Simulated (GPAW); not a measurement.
# Calculated records

```
STM contrast on puckered PAs monolayer
1.0
     4.70038    0.00000    0.00000
     0.00000    3.50406    0.00000
     0.00000    0.00000   20.34990
P As
2 2
Direct
  0.07898 0.00000 0.44633
  0.57898 0.50000 0.55367
  0.42103 0.50000 0.44226
  0.92103 0.00000 0.55774
# method: GPAW, PAW setups; slab in vacuum (and 1 further level or step)
# program: GPAW 26.7.0
# settings of one run: mode pw, cutoff 400 eV, PBE, k mesh (6, 8), fermi-dirac smearing, smearing width 0.05 eV, nbands 160, dipole on, probe 6.8 Å, height 3.5 Å, vac 9 Å, STM (-1, 1) V
# cost: 2 runs, 12 min in all on 1 thread of Arm Neoverse V2, shared host (the runs of this entry)
# notes: The images are of Tersoff-Hamann type: an s-wave tip, no tip-sample forces, heights closer than in a microscope. The layer’s cell and atoms come from the relaxation; spin-orbit coupling and temperature are left out.
# work function, both faces (Fermi level placed in the gap by the smearing): 4.40 eV
# ionisation energy from the upper face (highest filled level on the mesh): 4.87 eV
# electron affinity from the upper face (lowest empty Kohn-Sham level on the mesh): 3.95 eV
# dipole along the normal: -3.3e-5 e Å, near the numerical noise
# corrugation at -1 V: 0.726 Å
# corrugation at 1 V: 0.264 Å
```

[Logs are printed without paths, hosts, clocks, repeated set-up lines and the standing remarks that a program may print on its own settings, such as how far it seeks lower states.]

[Hosts, paths, dates, database ids (printed as entryN), source tags and the programs' standing remarks are cut or masked in the printed files.]
